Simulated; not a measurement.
# MgBiS3 (built on the sites of a database entry of BaBiO3): following an unstable mode, part 2 of 3

Wanted: the energy along a soft mode of MgBiS3 (built on the sites of a database entry of BaBiO3) and the structure at the end.

DFT RPBE, scalar-relativistic, plane waves, PAW.

So far, highest frequency on the path or at a solved wavevector (cm⁻¹): step 2 (phonons on a q mesh) 341. Also lowest frequency on the path (cm⁻¹): step 2 -193.

The structure was built from a prototype and need not be the compound's stable phase.

### Step 6. Relaxation from the frozen mode

Starting from the lowest point found, all atoms and the cell are let go, so that strain and other modes of the same symmetry can join in.

File input.yaml:

```yaml
crystal:
  lattice:
    - [5.2242540258, 0.0, 0.0]
    - [0.0, 5.2242540258, 0.0]
    - [0.0, 0.0, 5.2242540258]
  atoms:
    - { symbol: Mg, position: [0.4336919377, 0.5663080623, 0.5663080623] }
    - { symbol: Bi, position: [-0.0010319451, 0.0010319451, 0.0010319451] }
    - { symbol: S, position: [0.0266502422, 0.4963050459, -0.0266502422] }
    - { symbol: S, position: [0.5036949541, -0.0266502422, -0.0266502422] }
    - { symbol: S, position: [0.0266502422, -0.0266502422, 0.4963050459] }
kpoints:
  mp_grid: { grid: [8, 8, 8] }
hamiltonian:
  xc: rpbe
scf:
  occupations: { method: methfessel_paxton, width: 0.2 }
output:
  forces: true
  stress: true
  eigenvalues: true
  write_density: true
  write_potential: true
  elf: true
  volumetric_format: npy
relax:
  adjacent_minimum: "off"
  f_tol: 0.002
  max_steps: 120
  cell: { stress_tol: 0.03 }
```

Launch:

```bash
$ dft run input.yaml --threads 8 --pin off --max-ram 14336MiB --backend cpu --events-out ev --progress --plain --runs-dir out
```

Numbers of over 12 decimals in the logs are rounded to 6 here.

The log of the run:

```text
[...]
Crystal: 5 atoms, lattice volume = 142.585 Å³
Basis set: ecut = 420 eV, 2801 PW (Γ), exchange–correlation on 72×72×72 points (8 copies of the dense FFT grid, shifted against one another)
Bands: 27, of which v1, the nominal top of the filled ones, is band 22 counted from 1 (21 counted from 0)
Symmetry: 6 space group operations
[...]
k-points: 65 of 512 (time reversal used)
[...]
SCF iter   1: F=—  HF=-17055.052496 eV  |F-HF|=—  |Δ(HF+E_count)|=         —  Δρ=2.71e-3  dr2=2.12e-2  ethr=1.77e-3  ⟨swp⟩=6.2  Hψ=8061  notcnv=0
[...]
SCF iter   6: F=-17055.049256 eV  HF=-17055.049256 eV  |F-HF|=8.67e-8  |Δ(HF+E_count)|=   5.20e-7  S|Δr|=    0.00e0  Δρ=5.86e-6  dr2=3.34e-8  ethr=2.33e-10  ⟨swp⟩=14.9  Hψ=15650  notcnv=0
SCF 1 converged in 6 iterations: F = -17055.049256 eV  dr2 = 3.34e-8
[...]
relax step   1: F+E_penalty+E_count = -17055.04925617 eV  Δ(F+E_penalty+E_count) = +0.000e0 eV  max|allowed force component| = 9.640e-1 eV/Å  Δτ_max = 0.0000 Å  P = +0.441 GPa  Ω = 142.585 Å³  (6 SCF iters, dr2 threshold 1.00e-7 eV, accepted)
Crystal: 5 atoms, lattice volume = 145.606 Å³
Basis set: ecut = 420 eV, 2861 PW (Γ), exchange–correlation on 72×72×72 points (8 copies of the dense FFT grid, shifted against one another)
[...]
iter 1 solved again at ethr=2.33e-4 eV; its pass at ethr=3.10e-3 eV (dr2=1.00e-1 eV) is discarded
[...]
SCF iter   7: F=-17055.577963 eV  HF=-17055.577963 eV  |F-HF|=1.26e-8  |Δ(HF+E_count)|=   2.18e-6  S|Δr|=    0.00e0  Δρ=4.11e-6  dr2=3.07e-8  ethr=1.16e-9  ⟨swp⟩=13.5  Hψ=15647  notcnv=0
SCF 2 converged in 7 iterations: F = -17055.577963 eV  dr2 = 3.07e-8
relax step   2: F+E_penalty+E_count = -17055.57796262 eV  Δ(F+E_penalty+E_count) = -5.287e-1 eV  max|allowed force component| = 1.036e0 eV/Å  Δτ_max = 0.1948 Å  P = +0.219 GPa  Ω = 145.606 Å³  energy of the carried Pulay correction = -2.903e-4 eV  (7 SCF iters, dr2 threshold 5.00e-7 eV, accepted)
Crystal: 5 atoms, lattice volume = 146.749 Å³
Basis set: ecut = 420 eV, 2909 PW (Γ), exchange–correlation on 72×72×72 points (8 copies of the dense FFT grid, shifted against one another)
[...]
SCF iter   7: F=-17056.085533 eV  HF=-17056.085533 eV  |F-HF|=3.43e-8  |Δ(HF+E_count)|=   2.11e-6  S|Δr|=    0.00e0  Δρ=4.81e-6  dr2=3.49e-8  ethr=1.16e-9  ⟨swp⟩=13.1  Hψ=15600  notcnv=0
SCF 3 converged in 7 iterations: F = -17056.085533 eV  dr2 = 3.49e-8
relax step   3: F+E_penalty+E_count = -17056.08553318 eV  Δ(F+E_penalty+E_count) = -5.076e-1 eV  max|allowed force component| = 7.713e-1 eV/Å  Δτ_max = 0.1962 Å  P = +1.206 GPa  Ω = 146.749 Å³  energy of the carried Pulay correction = -3.985e-4 eV  (7 SCF iters, dr2 threshold 5.00e-7 eV, accepted)
[... from here on, the SCF cycles and remarks between the steps are left out ...]
relax step   4: F+E_penalty+E_count = -17056.38625127 eV  Δ(F+E_penalty+E_count) = -3.007e-1 eV  max|allowed force component| = 2.102e-1 eV/Å  Δτ_max = 0.1949 Å  P = +1.904 GPa  Ω = 151.330 Å³  energy of the carried Pulay correction = -8.239e-4 eV  (6 SCF iters, dr2 threshold 5.00e-7 eV, accepted)
relax step   5: F+E_penalty+E_count = -17056.56649518 eV  Δ(F+E_penalty+E_count) = -1.802e-1 eV  max|allowed force component| = 8.308e-2 eV/Å  Δτ_max = 0.1883 Å  P = +0.212 GPa  Ω = 164.612 Å³  energy of the carried Pulay correction = -1.986e-3 eV  (7 SCF iters, dr2 threshold 5.00e-7 eV, accepted)
relax step   6: F+E_penalty+E_count = -17056.62540551 eV  Δ(F+E_penalty+E_count) = -5.891e-2 eV  max|allowed force component| = 2.010e-1 eV/Å  Δτ_max = 0.0929 Å  P = +0.434 GPa  Ω = 168.860 Å³  energy of the carried Pulay correction = -2.337e-3 eV  (6 SCF iters, dr2 threshold 5.00e-7 eV, accepted)
relax step   7: F+E_penalty+E_count = -17056.66899880 eV  Δ(F+E_penalty+E_count) = -4.359e-2 eV  max|allowed force component| = 5.155e-2 eV/Å  Δτ_max = 0.0652 Å  P = +0.105 GPa  Ω = 173.169 Å³  energy of the carried Pulay correction = -2.683e-3 eV  (7 SCF iters, dr2 threshold 5.00e-7 eV, accepted)
relax step   8: F+E_penalty+E_count = -17056.66726230 eV  Δ(F+E_penalty+E_count) = +1.736e-3 eV  max|allowed force component| = 8.975e-2 eV/Å  Δτ_max = 0.0523 Å  P = -0.103 GPa  Ω = 177.079 Å³  energy of the carried Pulay correction = -2.990e-3 eV  (6 SCF iters, dr2 threshold 1.84e-7 eV, rejected (line search))
relax step   9: F+E_penalty+E_count = -17056.67210072 eV  Δ(F+E_penalty+E_count) = -3.102e-3 eV  max|allowed force component| = 2.751e-2 eV/Å  Δτ_max = 0.0297 Å  P = +0.085 GPa  Ω = 175.810 Å³  energy of the carried Pulay correction = -2.891e-3 eV  (9 SCF iters, accepted)
relax step  10: F+E_penalty+E_count = -17056.67300634 eV  Δ(F+E_penalty+E_count) = -9.056e-4 eV  max|allowed force component| = 7.820e-3 eV/Å  Δτ_max = 0.0090 Å  P = -0.059 GPa  Ω = 176.457 Å³  energy of the carried Pulay correction = -2.941e-3 eV  (5 SCF iters, dr2 threshold 1.44e-7 eV, accepted)
relax step  11: F+E_penalty+E_count = -17056.67309777 eV  Δ(F+E_penalty+E_count) = -9.143e-5 eV  max|allowed force component| = 7.399e-4 eV/Å  Δτ_max = 0.0015 Å  P = -0.002 GPa  Ω = 176.194 Å³  energy of the carried Pulay correction = -2.921e-3 eV  (5 SCF iters, dr2 threshold 1.12e-8 eV, accepted)
relax step  12: F+E_penalty+E_count = -17056.69452945 eV  Δ(F+E_penalty+E_count) = -2.143e-2 eV  max|allowed force component| = 2.403e-3 eV/Å  Δτ_max = 0.0000 Å  P = +0.193 GPa  Ω = 176.194 Å³  stress off target by 5.01e-1 GPa  SCF on the basis re-selected at this cell (its energy is not comparable with the rows above)  (8 SCF iters)
relax step  13: F+E_penalty+E_count = -17056.70489854 eV  Δ(F+E_penalty+E_count) = -1.037e-2 eV  max|allowed force component| = 1.233e-2 eV/Å  Δτ_max = 0.0360 Å  P = +0.150 GPa  Ω = 180.031 Å³  energy of the carried Pulay correction = -2.735e-4 eV  (6 SCF iters, dr2 threshold 5.00e-7 eV, accepted)
relax step  14: F+E_penalty+E_count = -17056.71358891 eV  Δ(F+E_penalty+E_count) = -8.690e-3 eV  max|allowed force component| = 1.942e-2 eV/Å  Δτ_max = 0.0656 Å  P = +0.116 GPa  Ω = 186.720 Å³  energy of the carried Pulay correction = -8.158e-4 eV  (7 SCF iters, dr2 threshold 2.69e-7 eV, accepted)
relax step  15: F+E_penalty+E_count = -17056.71352069 eV  Δ(F+E_penalty+E_count) = +6.822e-5 eV  max|allowed force component| = 5.614e-2 eV/Å  Δτ_max = 0.0152 Å  P = -0.252 GPa  Ω = 191.109 Å³  energy of the carried Pulay correction = -1.221e-3 eV  (6 SCF iters, dr2 threshold 9.11e-8 eV, accepted)
relax step  16: F+E_penalty+E_count = -17056.71534288 eV  Δ(F+E_penalty+E_count) = -1.822e-3 eV  max|allowed force component| = 4.321e-2 eV/Å  Δτ_max = 0.0160 Å  P = +0.054 GPa  Ω = 192.234 Å³  energy of the carried Pulay correction = -1.330e-3 eV  (6 SCF iters, dr2 threshold 2.50e-7 eV, accepted)
relax step  17: F+E_penalty+E_count = -17056.71582989 eV  Δ(F+E_penalty+E_count) = -4.870e-4 eV  max|allowed force component| = 1.042e-2 eV/Å  Δτ_max = 0.0246 Å  P = +0.014 GPa  Ω = 194.024 Å³  energy of the carried Pulay correction = -1.511e-3 eV  (6 SCF iters, dr2 threshold 1.17e-7 eV, accepted)
relax step  18: F+E_penalty+E_count = -17056.71579837 eV  Δ(F+E_penalty+E_count) = +3.152e-5 eV  max|allowed force component| = 1.092e-2 eV/Å  Δτ_max = 0.0053 Å  P = +0.026 GPa  Ω = 193.364 Å³  energy of the carried Pulay correction = -1.443e-3 eV  (6 SCF iters, dr2 threshold 8.07e-9 eV, rejected (line search))
relax step  19: F+E_penalty+E_count = -17056.71597579 eV  Δ(F+E_penalty+E_count) = -1.459e-4 eV  max|allowed force component| = 2.691e-3 eV/Å  Δτ_max = 0.0040 Å  P = -0.006 GPa  Ω = 193.911 Å³  energy of the carried Pulay correction = -1.499e-3 eV  (8 SCF iters, accepted)
relax step  20: F+E_penalty+E_count = -17056.71598292 eV  Δ(F+E_penalty+E_count) = -7.136e-6 eV  max|allowed force component| = 2.397e-4 eV/Å  Δτ_max = 0.0007 Å  P = +0.004 GPa  Ω = 193.899 Å³  energy of the carried Pulay correction = -1.498e-3 eV  (6 SCF iters, dr2 threshold 4.52e-10 eV, accepted)
relax step  21: F+E_penalty+E_count = -17056.71596866 eV  Δ(F+E_penalty+E_count) = +1.426e-5 eV  max|allowed force component| = 7.163e-4 eV/Å  Δτ_max = 0.0015 Å  P = +0.002 GPa  Ω = 194.073 Å³  energy of the carried Pulay correction = -1.516e-3 eV  (7 SCF iters, accepted)
relax step  22: F+E_penalty+E_count = -17056.71803611 eV  Δ(F+E_penalty+E_count) = -2.067e-3 eV  max|allowed force component| = 1.087e-3 eV/Å  Δτ_max = 0.0000 Å  P = +0.009 GPa  Ω = 194.073 Å³  stress off target by 3.41e-2 GPa  SCF on the basis re-selected at this cell (its energy is not comparable with the rows above)  (9 SCF iters)
relax step  23: F+E_penalty+E_count = -17056.71831636 eV  Δ(F+E_penalty+E_count) = -2.802e-4 eV  max|allowed force component| = 2.426e-3 eV/Å  Δτ_max = 0.0162 Å  P = +0.011 GPa  Ω = 196.182 Å³  energy of the carried Pulay correction = -1.295e-4 eV  (7 SCF iters, dr2 threshold 2.92e-9 eV, accepted)
relax step  24: F+E_penalty+E_count = -17056.71838883 eV  Δ(F+E_penalty+E_count) = -7.248e-5 eV  max|allowed force component| = 5.209e-3 eV/Å  Δτ_max = 0.0239 Å  P = +0.016 GPa  Ω = 199.590 Å³  energy of the carried Pulay correction = -3.528e-4 eV  (8 SCF iters, dr2 threshold 3.68e-10 eV, accepted)
relax step  25: F+E_penalty+E_count = -17056.71835659 eV  Δ(F+E_penalty+E_count) = +3.225e-5 eV  max|allowed force component| = 1.489e-3 eV/Å  Δτ_max = 0.0043 Å  P = +0.005 GPa  Ω = 200.444 Å³  energy of the carried Pulay correction = -4.116e-4 eV  (7 SCF iters, dr2 threshold 1.70e-9 eV, accepted)
relax step  26: F+E_penalty+E_count = -17056.71834414 eV  Δ(F+E_penalty+E_count) = +1.245e-5 eV  max|allowed force component| = 1.684e-4 eV/Å  Δτ_max = 0.0008 Å  P = +0.000 GPa  Ω = 200.643 Å³  energy of the carried Pulay correction = -4.255e-4 eV  (7 SCF iters, accepted)
Basis set: ecut = 420 eV, 3901 PW (Γ), exchange–correlation on 90×90×90 points (8 copies of the dense FFT grid, shifted against one another)
[...]
SCF iter   9: F=-17056.718726 eV  HF=-17056.718726 eV  |F-HF|=0.00e0  |Δ(HF+E_count)|=  9.46e-11  S|Δr|=    0.00e0  Δρ=1.11e-8  dr2=5.80e-13  ethr=1.00e-12  ⟨swp⟩=6.0  Hψ=7717  notcnv=0
SCF 27 converged in 9 iterations: F = -17056.718726 eV  dr2 = 5.80e-13
relax step  27: F+E_penalty+E_count = -17056.71872569 eV  Δ(F+E_penalty+E_count) = -3.816e-4 eV  max|allowed force component| = 8.852e-5 eV/Å  Δτ_max = 0.0000 Å  P = -0.002 GPa  Ω = 200.643 Å³  stress off target by 2.38e-3 GPa  SCF on the basis re-selected at this cell (its energy is not comparable with the rows above)  (9 SCF iters)
[...]
WARN: The input density's exchange-correlation potential varies sharply where the density is thin. Do not read a vacuum level from v_tot or v_xc, or from such a field of the output density. On a cell that repeats whose density bears no net charge and no dipole along the vacuum's axis use v_es (v_loc + v_h of the components); under efield.dipole_correction with no amplitude use v_es + v_field, which holds any external [...]
SCF converged after 9 iterations
[...]
Free energy (F): -17056.718726 eV
[...]
Internal energy: -17056.705714 eV  (E = F + TS)
E sigma→0 (E₀):  -17056.715473 eV
Entropy (-TS):   -0.013011 eV (-2.602 meV/atom)
Fermi energy:    1.094131 eV
[...]
--- Forces (eV/Å), atoms counted from 1 ---
  atom   1  Mg     0.00005289    -0.00005289    -0.00005289
  atom   2  Bi     0.00000559    -0.00000559    -0.00000559
  atom   3  S      0.00001506     0.00008851    -0.00001506
  atom   4  S     -0.00008851    -0.00001506    -0.00001506
  atom   5  S      0.00001506    -0.00001506     0.00008851
  max |Σ_I F_I| component: 9.49e-8 eV/Å
--- Stress (GPa, compression-positive) ---
       -0.002042      -0.000340      -0.000340
       -0.000340      -0.002042       0.000340
       -0.000340       0.000340      -0.002042
  P = ⅓ Tr σ = -0.0020 GPa (-0.020 kbar)
--- Band table (eV; the first three rows and the last of 65) ---
  k-point 0: bands = [... 18 lower, 0.0305, 0.7947, 0.7947, 1.2797, 4.1295, 5.2502, 6.1288, 6.1288, ... 1 higher]
  k-point 1: bands = [... 18 lower, 0.0590, 0.6986, 0.7704, 1.2301, 4.2235, 5.3222, 5.9249, 6.1386, ... 1 higher]
  k-point 2: bands = [... 18 lower, 0.1391, 0.5140, 0.6817, 1.1330, 4.4509, 5.1535, 5.6824, 6.1594, ... 1 higher]
  k-point 64: bands = [... 18 lower, 0.8979, 0.8979, 1.2591, 1.4063, 2.9109, 3.5751, 3.5751, 4.9401, ... 1 higher]
--- Relaxed structure (24 steps of the walk, 22 accepted, 3 SCFs on fresh bases) ---
  F+E_penalty+E_count = -17056.71872569 eV   max|allowed force component| = 8.852e-5 eV/Å   (the final SCF, on the basis selected at the relaxed cell)
  cell:  # Å, volume = 200.6434 Å³
    - [5.917891, -0.633157, -0.633157]
    - [-0.633157, 5.917891, 0.633157]
    - [-0.633157, 0.633157, 5.917891]
  atoms:
    - { symbol: Mg, position: [0.306690, 0.693310, 0.693310] }
    - { symbol: Bi, position: [0.00809822, -0.00809822, -0.00809822] }
    - { symbol: S, position: [0.056620, 0.438373, -0.056620] }
    - { symbol: S, position: [0.561627, -0.056620, -0.056620] }
    - { symbol: S, position: [0.056620, -0.056620, 0.438373] }
```

Elapsed: 76 s, on 8 threads of Intel Xeon Platinum 8488C (Sapphire Rapids), shared host; peak memory 0.89 GiB; 9.5 min of CPU time.

Step by step (22 of 27):

```csv
step,energy less that of the first step (eV),largest force component (eV/Å),pressure (GPa),volume (Å³)
1,0.0000,0.9640,0.44,142.58
2,-0.5287,1.0360,0.22,145.61
3,-1.0363,0.7713,1.21,146.75
5,-1.5172,0.0831,0.21,164.61
6,-1.5762,0.2010,0.43,168.86
7,-1.6197,0.0515,0.10,173.17
8,-1.6180,0.0898,-0.10,177.08
10,-1.6238,0.0078,-0.06,176.46
11,-1.6238,0.0007,0.00,176.19
12*,-1.6453,0.0024,0.19,176.19
13,-1.6556,0.0123,0.15,180.03
15,-1.6643,0.0561,-0.25,191.11
16,-1.6661,0.0432,0.05,192.23
17,-1.6666,0.0104,0.01,194.02
18,-1.6665,0.0109,0.03,193.36
20,-1.6667,0.0002,0.00,193.90
21,-1.6667,0.0007,0.00,194.07
22*,-1.6688,0.0011,0.01,194.07
23,-1.6691,0.0024,0.01,196.18
25,-1.6691,0.0015,0.00,200.44
26,-1.6691,0.0002,0.00,200.64
27*,-1.6695,0.0001,0.00,200.64
```

Relaxation steps marked * repeat the geometry before them on a plane-wave basis chosen anew for their cell, so energy and pressure can jump there. Other such steps can lie between the rows shown. Relaxation steps 8, 18 were tried and not accepted.

Forces are held to the 6 operations that the run works with; a distortion that breaks them can't arise in this run.

```
     cell as run  before   after   change
           a (Å)   5.224   5.985  +14.6 %
           b (Å)   5.224   5.985  +14.6 %
           c (Å)   5.224   5.985  +14.6 %
           α (°)   90.00   77.27  -14.1 %
           β (°)   90.00  102.73  +14.1 %
           γ (°)   90.00  102.73  +14.1 %
volume (Å³/atom)   28.52   40.13  +40.7 %
```

The atoms that moved most (Å, as changes of fractional coordinates times the final cell):

```csv
atom,dx,dy,dz,length
Mg1,-0.912,0.912,0.912,1.580
S4,0.381,-0.233,-0.233,0.504
S5,0.233,-0.233,-0.381,0.504
S3,0.233,-0.381,-0.233,0.504
Bi2,0.066,-0.066,-0.066,0.114
```

The relaxed structure:

```xyz
5
Lattice="5.9179 -0.6332 -0.6332 -0.6332 5.9179 0.6332 -0.6332 0.6332 5.9179" Properties=species:S:1:pos:R:3 pbc="T T T"
Mg    0.9370    4.3477    4.3477
Bi    0.0582   -0.0582   -0.0582
S     0.0934    2.5225   -0.0934
S     3.3953   -0.7265   -0.7265
S     0.0934   -0.0934    2.5225
```

This step gave:

- pressure: -0.002042 GPa
- volume per atom: 40.13 Å³

ELF in the ac plane at fractional y = 0.943, with atoms of S within 0.2 Å of it. It is the smooth field of the valence electrons, not physical close to the nuclei.

Ten even steps from '_' (0.00) to '@' (0.89), each cell a mean:
```
..--++++::::##@@**__..##%%++----..
==++++==..--##@@**--==%%%%==--====
++++==::__--##@@@@%%%%%%**----==++
==--..____::**%%@@@@%%##==::::====
............--**%%%%##++::__......
==++++++--....--++++==::______..::
%%%%%%%%##==....::::..______::++##
@@%%%%@@@@**--..__________::**%%@@
++::**@@@@##==..__________==%%@@@@
::__**@@%%##==..________..++%%@@@@
++++%%%%##++::____________==%%@@@@
@@%%%%##==::______________::++%%@@
####++==::______..----..____::++##
--------..____::**####++::....::--
========::__..++%%@@@@%%**--::----
::--++++--..--%%@@@@@@@@%%++--==--
..::++++::..++@@@@##**%%@@++----..
```
Columns run along a (6.0 Å), rows up along c (6.0 Å). Atoms in or near the plane, at fractional coordinates: S at (0.56, 0.94), S at (0.06, 0.44).

Electrostatic potential energy in the ac plane at fractional y = 0.943, with atoms of S within 0.2 Å of it. With pseudopotentials it is smooth inside the atoms' cores, unlike the true potential.

Ten even steps from '0' (-59 eV) to '9' (7 eV), each cell a mean:
```
01589996354478610
25799996343588741
68899997545799876
89999999888999988
99999999999999999
99999999999999999
88889999999999999
54579999999999998
34369999999999985
44369999999999984
33589999999999985
56899999999999997
88999999999999998
77899999999999988
34689999999999875
00479999866789740
00379998533478610
```
Columns run along a (6.0 Å; values clipped at the 3rd and 97th percentile), rows up along c (6.0 Å). Atoms in or near the plane, at fractional coordinates: S at (0.56, 0.94), S at (0.06, 0.44).

Valence density in the ac plane at fractional y = 0.943, with atoms of S within 0.2 Å of it. It is the smooth field of the valence electrons, not physical close to the nuclei.

Ten steps, logarithmic in the rise over the least value, from '_' (0.0 e/Å³) to '@' (6.4 e/Å³), each cell a mean:
```
@@%%**--::::--++**====**++==++%%@@
%%**==::..::--++**++++++======**%%
++==::....::--++****++++------==++
::::........::====++==--::..::::--
............::::----::....__......
::----::::............________....
========--::....______________..--
++****++--::..______________..--==
++++**++==::..______________::==++
++==++++--::______________..::==**
**++++==--..______________..::==**
++++++--::..______________..::==++
====--::..________________..::--==
====--::..______....::::....::--==
##**++--........::--==----::--==**
@@%%**==::....--==++++++==--==**%%
@@@@##==::..::==********++==++%%@@
```
Columns run along a (6.0 Å), rows up along c (6.0 Å). Atoms in or near the plane, at fractional coordinates: S at (0.56, 0.94), S at (0.06, 0.44).

The distorted start has space group R3m; the relaxation ends in R3m.

(Continued in part 3 of 3.)

[Logs are printed without paths, hosts, clocks, repeated set-up lines and the standing remarks that a program may print on its own settings, such as how far it seeks lower states.]

[Hosts, paths, dates, database ids (printed as entryN), source tags and the programs' standing remarks are cut or masked in the printed files.]
